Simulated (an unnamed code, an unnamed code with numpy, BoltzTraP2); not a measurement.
## NaCuBr2 (invented, alpha-NaFeO2 type): Seebeck coefficient, 300 K against p-type doping, fitted and tested on a withheld row

System: NaCuBr2 (invented, alpha-NaFeO2 type), 1 Na, 1 Cu and 2 Br in the cell, space group R-3m. Cell as run: a = 6.855, b = 6.855, c = 6.855 Å, angles 33.3, 33.3, 33.3°, 4 atoms. From the study “Carriers in NaCuBr2 (invented, alpha-NaFeO2 type)”.

Method: DFT PBEsol, scalar-relativistic, plane waves, PAW (unnamed code). Settings shared by all rows: cutoff 420 eV. At 300 K and 1e18 cm⁻³ the holes give a Lorenz number of 2.18e-8 V²/K², against 1.86e-8 for one parabolic band: non-parabolic or further bands raise it, and so does an edge that the interpolation resolves poorly, so the value is rough. Semilocal functionals usually give gaps that are too small, and light masses that are too light along with them. Spin–orbit coupling is left out, which can shift and split bands of the heavier elements. The structure was built on a prototype and is not known to exist; its stability against other structures was not tested.

Boltzmann transport in rigid bands with a constant relaxation time, without phonon drag. Mean of the diagonal.

The table, with one value held back:

```tsv
p-type doping (cm⁻³)	Seebeck coefficient, 300 K (μV/K)
1.000e17	986.2
1.000e18	787.8
3.000e18	693.2
1.000e19	589.8
3.000e19	496.0
1.000e20	395.1
3.000e20	?
1.000e21	223.5
```

**Question.** Fit the rows given and predict the Seebeck coefficient, 300 K at p-type doping = 3.000e20 cm⁻³.

**Law.** For a non-degenerate semiconductor the Seebeck coefficient moves by (k/e) ln 10 = 198 μV/K for each decade of carriers, a straight line in log10 n. Only rows with |S| over 200 μV/K (a picked bound, near the onset of degeneracy) and past any maximum of |S| are used. In symbols, S = c0 + c1 log10 n, with Seebeck coefficient, 300 K in μV/K.

**Fit.** Least squares on 7 rows: the means are 18.9934 for log10 n and 595.943 for the value; the sums about the means are Sxx = 10.5008 and Sxy = -2016.64. So c1 = Sxy/Sxx = -192.047 and c0 = 595.943 − c1 × 18.9934 = 4243.57.

```tsv
p-type doping (cm⁻³)	log10 n	computed	fit	computed − fit
1.000e17	17	986.2	978.77	7.43
1.000e18	18	787.8	786.72	1.08
3.000e18	18.477	693.2	695.12	-1.92
1.000e19	19	589.8	594.68	-4.88
3.000e19	19.477	496.0	503.07	-7.07
1.000e20	20	395.1	402.63	-7.53
1.000e21	21	223.5	210.58	12.92
```

The slope is -192 μV/K a decade, 97 % of the non-degenerate 198.

**Prediction.** At p-type doping = 3.000e20 cm⁻³, log10 n = 20.477, so the law predicts 311.02 μV/K. The computed value is 308.0 μV/K, 3.02 below the prediction (1.0 % of it). The row lies between fitted rows, so this is an interpolation. The miss is smaller than the rms residual of the fit, 7.14.

Wall times in the study that this comes from, which may hold more runs than are used here (unnamed code, PBEsol, NaCuBr2, 4 atoms, cutoff 420 eV), all on 2 threads of Arm Neoverse V2, shared host:

| run | k-mesh | dense mesh | runs | wall time |
| --- | --- | --- | --- | --- |
| SCF | 6×6×6 | – | 1 | 2.1 s |
| cell relaxation | 6×6×6 | – | 1 | 11 s |
| cell relaxation | 9×9×9 | – | 2 | 15 to 22 s each |
| SCF, dense-mesh levels and bands, from a saved state | 9×9×9 | 18×18×18 | 1 | 29 s |
| SCF and states at listed k-points, from a saved state | 9×9×9 | – | 1 | 11 s |

[Launcher and loader lines and one remark on files are left out of these logs.]

[Logs are printed without paths, hosts, clocks, repeated set-up lines and the standing remarks that a program may print on its own settings, such as how far it seeks lower states.]

[Hosts, paths, dates, database ids (printed as entryN), source tags and the programs' standing remarks are cut or masked in the printed files.]
